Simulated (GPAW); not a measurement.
# 1T-NbTe2 monolayer: work function by functional and basis, part 2 of 3

How far do functional and basis move the work function of 1T-NbTe2 monolayer?

GPAW 26.7.0; GPAW, PAW setups; layer in a repeated cell with vacuum, relaxation of atoms and in-plane cell (the session's first sound run).

So far, upper work function (eV): step 3 (plane waves, PBE) 4.61.

## 4. Self-consistent run: xc = "revPBE"

Level of this step: GPAW, PAW setups; slab in vacuum (GPAW).

The same geometry under revPBE, to see how far the functional moves the levels against the vacuum.

run.py

```python
import json
import numpy as np
from ase import Atoms
from gpaw import GPAW, PW

slab = Atoms(
    ['Te', 'Nb', 'Te'],
    positions=[
        [1.82342, 1.05275, 7.00000],
        [0.00000, 0.00000, 8.85944],
        [0.00000, 2.10551, 10.71889]],
    cell=[[3.64684, 0.0, 0.0], [-1.82342, 3.15826, 0.0], [0.0, 0.0, 17.7189]],
    pbc=[True, True, False])

slab.calc = GPAW(mode=PW(400), xc='revPBE', kpts={'size': (9, 9, 1), 'gamma': True},
                 occupations={'name': 'fermi-dirac', 'width': 0.05}, nbands='160%',
                 convergence={'density': 1e-05}, maxiter=200,
                 poissonsolver={'dipolelayer': 'xy'},
                 symmetry={'tolerance': 1e-3}, txt='slab.txt')
result = {}
energy = slab.get_potential_energy()
fermi = slab.calc.get_fermi_level()
v = slab.calc.get_electrostatic_potential().mean((0, 1)) - fermi
n = slab.calc.get_pseudo_density().mean((0, 1))
L = slab.cell[2, 2]
z = np.arange(len(v)) * L / len(v)
low, high = slab.positions[:, 2].min(), slab.positions[:, 2].max()
below, above = np.interp([low - 4.8, high + 4.8], z, v)
slopes = [np.interp(x, z, np.gradient(v, z)) for x in (low - 4.8, high + 4.8)]
eps = np.array([[slab.calc.get_eigenvalues(k, s) for k in range(len(slab.calc.get_ibz_k_points()))]
                for s in range(slab.calc.get_number_of_spins())]) - fermi
top, bottom = eps[eps < 0].max(), eps[eps > 0].min()
dipole = slab.get_dipole_moment()[2]
print(f'energy {energy:.4f} eV, Fermi level {fermi:.4f} eV, dipole {dipole:.5f} e A')
print(f'potential 4.8 A off the faces, from the Fermi level: lower {below:.4f} eV, upper {above:.4f} eV')
print(f'slope of the potential there: lower {slopes[0]:.5f}, upper {slopes[1]:.5f} eV/A')
print(f'nearest levels on the mesh: {top:.4f} and {bottom:.4f} eV')
print('magnetic moment', round(slab.get_magnetic_moment(), 3))
result.update(energy=energy, fermi=fermi, dipole=dipole, below=below, above=above, slopes=slopes, edges=[top, bottom],
              z=z.tolist(), v=v.tolist(), n=n.tolist(), positions=slab.positions.tolist(),
              forces=slab.get_forces(apply_constraint=False).tolist(), moments=slab.get_magnetic_moments().tolist())
json.dump(result, open('result.json', 'w'))
```

The run is started by

```bash
$ OMP_NUM_THREADS=1 OPENBLAS_NUM_THREADS=1 python run.py
```

The log of the run:

```text
energy -17.0314 eV, Fermi level 0.3026 eV, dipole -0.00066 e A
potential 4.8 A off the faces, from the Fermi level: lower 4.4991 eV, upper 4.5016 eV
slope of the potential there: lower -0.00031, upper 0.00031 eV/A
nearest levels on the mesh: -0.0461 and 0.0195 eV
magnetic moment 0.0
```

Wall time 15 s (1 thread of Intel Xeon Platinum 8375C at 2.90GHz (Ice Lake), shared host); peak memory 0.19 GiB.

This step gave:

- dipole along the normal: -6.60e-4 e·Å
- levels nearest the Fermi level on the mesh: -0.04611, 0.01948 eV from the Fermi level
- upper work function: 4.502 eV
- lower work function: 4.499 eV

Electrostatic potential energy of an electron (without an applied field's), less the Fermi level, planar mean against z:

```
z (Å)  electrostatic potential energy of an electron (without an applied field's), less the Fermi level, planar mean (eV)
  0.0                                                                                                                4.50
  0.5                                                                                                                4.50
  1.0                                                                                                                4.50
  1.5                                                                                                                4.50
  2.0                                                                                                                4.50
  2.5                                                                                                                4.50
  3.0                                                                                                                4.50
  3.5                                                                                                                4.50
  4.0                                                                                                                4.48
  4.5                                                                                                                4.44
  5.0                                                                                                                4.27
  5.5                                                                                                                3.57
  6.0                                                                                                               0.814
  6.5                                                                                                               -8.45
  7.0                                                                                                               -19.2
  7.5                                                                                                               -9.40
  8.0                                                                                                               -4.04
  8.5                                                                                                               -11.7
  9.0                                                                                                               -15.8
  9.5                                                                                                               -6.09
 10.0                                                                                                               -5.32
 10.5                                                                                                               -16.6
 11.0                                                                                                               -14.7
 11.5                                                                                                               -2.07
 12.0                                                                                                                2.79
 12.5                                                                                                                4.08
 13.0                                                                                                                4.39
 13.5                                                                                                                4.47
 14.0                                                                                                                4.49
 14.5                                                                                                                4.50
 15.0                                                                                                                4.50
 15.5                                                                                                                4.50
 16.0                                                                                                                4.50
 16.5                                                                                                                4.50
 17.0                                                                                                                4.50
 17.5                                                                                                                4.50
```

The pseudo valence density, planar mean by z:

z (Å), pseudo valence density, planar mean (e/Å³) and a bar from the least value:
```
     0.00       0.00 
     0.42       0.00 
     0.84       0.00 
     1.48       0.00 
     1.90       0.00 
     2.32       0.00 
     2.74       0.00 
     3.38       0.00 
     3.80       0.00 
     4.22       0.00 
     4.64       0.00 
     5.27       0.02 #
     5.70       0.07 ##
     6.12       0.18 ######
     6.54       0.28 #########
     7.17       0.17 ######
     7.59       0.35 ############
     8.02       0.33 ###########
     8.44       0.58 ####################
     9.07       0.88 ##############################
     9.49       0.40 #############
     9.91       0.33 ###########
    10.34       0.30 ##########
    10.97       0.19 #######
    11.39       0.26 #########
    11.81       0.11 ####
    12.23       0.04 #
    12.87       0.01 
    13.29       0.00 
    13.71       0.00 
    14.13       0.00 
    14.77       0.00 
    15.19       0.00 
    15.61       0.00 
    16.03       0.00 
    16.66       0.00 
    17.09       0.00 
    17.51       0.00
```

Force by atom:

```
atom  x (eV/Å)  y (eV/Å)  z (eV/Å)   size
 Te1     0.000     0.000    -0.137  0.137
 Nb2     0.000     0.000     0.000  0.000
 Te3     0.000     0.000     0.137  0.137
```

The upper face's work function is 4.502 eV, against 4.605 eV in the first plane-wave PBE run at this geometry.

## 5. OptPBE vdW: xc = "optPBE-vdW"

The same geometry under optPBE-vdW, to see how far the functional moves the levels against the vacuum (the van der Waals functionals take revPBE setups).

Changes to run.py since step 4:

```diff
@@ -14,3 +14,3 @@
 
-slab.calc = GPAW(mode=PW(400), xc='revPBE', kpts={'size': (9, 9, 1), 'gamma': True},
+slab.calc = GPAW(mode=PW(400), xc='optPBE-vdW', kpts={'size': (9, 9, 1), 'gamma': True},
                  occupations={'name': 'fermi-dirac', 'width': 0.05}, nbands='160%',
```

The log of the run:

```text
energy -61.4472 eV, Fermi level 0.0736 eV, dipole -0.00066 e A
potential 4.8 A off the faces, from the Fermi level: lower 4.8216 eV, upper 4.8240 eV
slope of the potential there: lower -0.00047, upper 0.00047 eV/A
nearest levels on the mesh: -0.0481 and 0.0218 eV
magnetic moment 0.0
```

Run time: 24 s. Hardware: 1 thread; peak memory 0.33 GiB.

Numbers from this step:

| Property | Result |
| --- | --- |
| levels nearest the Fermi level on the mesh | -0.04811, 0.02182 eV from the Fermi level |
| upper work function | 4.824 eV |
| lower work function | 4.822 eV |

Table of electrostatic potential energy of an electron (without an applied field's), less the Fermi level, planar mean by z:

```
z (Å)  electrostatic potential energy of an electron (without an applied field's), less the Fermi level, planar mean (eV)
  0.0                                                                                                                4.82
  0.5                                                                                                                4.82
  1.0                                                                                                                4.82
  1.5                                                                                                                4.82
  2.0                                                                                                                4.82
  2.5                                                                                                                4.82
  3.0                                                                                                                4.82
  3.5                                                                                                                4.82
  4.0                                                                                                                4.80
  4.5                                                                                                                4.75
  5.0                                                                                                                4.55
  5.5                                                                                                                3.80
  6.0                                                                                                               0.973
  6.5                                                                                                               -8.33
  7.0                                                                                                               -19.1
  7.5                                                                                                               -9.34
  8.0                                                                                                               -4.00
  8.5                                                                                                               -11.7
  9.0                                                                                                               -15.7
  9.5                                                                                                               -6.05
 10.0                                                                                                               -5.27
 10.5                                                                                                               -16.5
 11.0                                                                                                               -14.6
 11.5                                                                                                               -1.93
 12.0                                                                                                                2.99
 12.5                                                                                                                4.34
 13.0                                                                                                                4.69
 13.5                                                                                                                4.79
 14.0                                                                                                                4.81
 14.5                                                                                                                4.82
 15.0                                                                                                                4.82
 15.5                                                                                                                4.82
 16.0                                                                                                                4.82
 16.5                                                                                                                4.82
 17.0                                                                                                                4.82
 17.5                                                                                                                4.82
```

The upper face's work function is 4.824 eV, against 4.605 eV in the first plane-wave PBE run at this geometry.

## 6. Self-consistent run: xc = "RPBE"

The same geometry under RPBE, to see how far the functional moves the levels against the vacuum.

Changes to run.py since step 5:

```diff
@@ -14,3 +14,3 @@
 
-slab.calc = GPAW(mode=PW(400), xc='optPBE-vdW', kpts={'size': (9, 9, 1), 'gamma': True},
+slab.calc = GPAW(mode=PW(400), xc='RPBE', kpts={'size': (9, 9, 1), 'gamma': True},
                  occupations={'name': 'fermi-dirac', 'width': 0.05}, nbands='160%',
```

The log of the run:

```text
energy -16.8494 eV, Fermi level 0.3142 eV, dipole -0.00066 e A
potential 4.8 A off the faces, from the Fermi level: lower 4.4974 eV, upper 4.4999 eV
slope of the potential there: lower -0.00033, upper 0.00033 eV/A
nearest levels on the mesh: -0.0471 and 0.0199 eV
magnetic moment 0.0
```

The job ended after 15 s (1 thread; peak memory 0.19 GiB).

This step gave:

- dipole along the normal: -6.59e-4 e·Å
- levels nearest the Fermi level on the mesh: -0.04705, 0.01990 eV from the Fermi level
- upper work function: 4.500 eV
- lower work function: 4.497 eV

The upper face's work function is 4.500 eV, against 4.605 eV in the first plane-wave PBE run at this geometry.

## 7. Self-consistent run: xc = "LDA"

The same geometry under LDA, to see how far the functional moves the levels against the vacuum.

Changes to run.py since step 6:

```diff
@@ -14,3 +14,3 @@
 
-slab.calc = GPAW(mode=PW(400), xc='RPBE', kpts={'size': (9, 9, 1), 'gamma': True},
+slab.calc = GPAW(mode=PW(400), xc='LDA', kpts={'size': (9, 9, 1), 'gamma': True},
                  occupations={'name': 'fermi-dirac', 'width': 0.05}, nbands='160%',
```

The log of the run:

```text
energy -20.2294 eV, Fermi level -0.0715 eV, dipole -0.00067 e A
potential 4.8 A off the faces, from the Fermi level: lower 4.8749 eV, upper 4.8774 eV
slope of the potential there: lower -0.00020, upper 0.00020 eV/A
nearest levels on the mesh: -0.0486 and 0.0215 eV
magnetic moment 0.0
```

It took 14 s on 1 thread; peak memory 0.18 GiB.

This step gave:

```yaml
dipole_along_the_normal: -6.71e-4 e·Å
levels_nearest_the_fermi_level_on_the_mesh: -0.04858, 0.02146 eV from the Fermi level
upper_work_function: 4.877 eV
lower_work_function: 4.875 eV
```

The upper face's work function is 4.877 eV, against 4.605 eV in the first plane-wave PBE run at this geometry.

## 8. Self-consistent run: xc = "vdW-DF2"

The same geometry under vdW-DF2, to see how far the functional moves the levels against the vacuum (the van der Waals functionals take revPBE setups).

Changes to run.py since step 7:

```diff
@@ -14,3 +14,3 @@
 
-slab.calc = GPAW(mode=PW(400), xc='LDA', kpts={'size': (9, 9, 1), 'gamma': True},
+slab.calc = GPAW(mode=PW(400), xc='vdW-DF2', kpts={'size': (9, 9, 1), 'gamma': True},
                  occupations={'name': 'fermi-dirac', 'width': 0.05}, nbands='160%',
```

The log of the run:

```text
energy -303.5716 eV, Fermi level 0.0508 eV, dipole -0.00066 e A
potential 4.8 A off the faces, from the Fermi level: lower 4.9437 eV, upper 4.9462 eV
slope of the potential there: lower -0.00127, upper 0.00127 eV/A
nearest levels on the mesh: -0.0465 and 0.0227 eV
magnetic moment 0.0
```

The job ended after 26 s (1 thread; peak memory 0.33 GiB).

Numbers from this step:

```
dipole along the normal                    : -6.60e-4 e·Å
levels nearest the Fermi level on the mesh : -0.04646, 0.02269 eV from the Fermi level
upper work function                        : 4.946 eV
lower work function                        : 4.944 eV
```

The upper face's work function is 4.946 eV, against 4.605 eV in the first plane-wave PBE run at this geometry.

[end of part 2 of 3]

[Logs are printed without paths, hosts, clocks, repeated set-up lines and the standing remarks that a program may print on its own settings, such as how far it seeks lower states.]

[Hosts, paths, dates, database ids (printed as entryN), source tags and the programs' standing remarks are cut or masked in the printed files.]
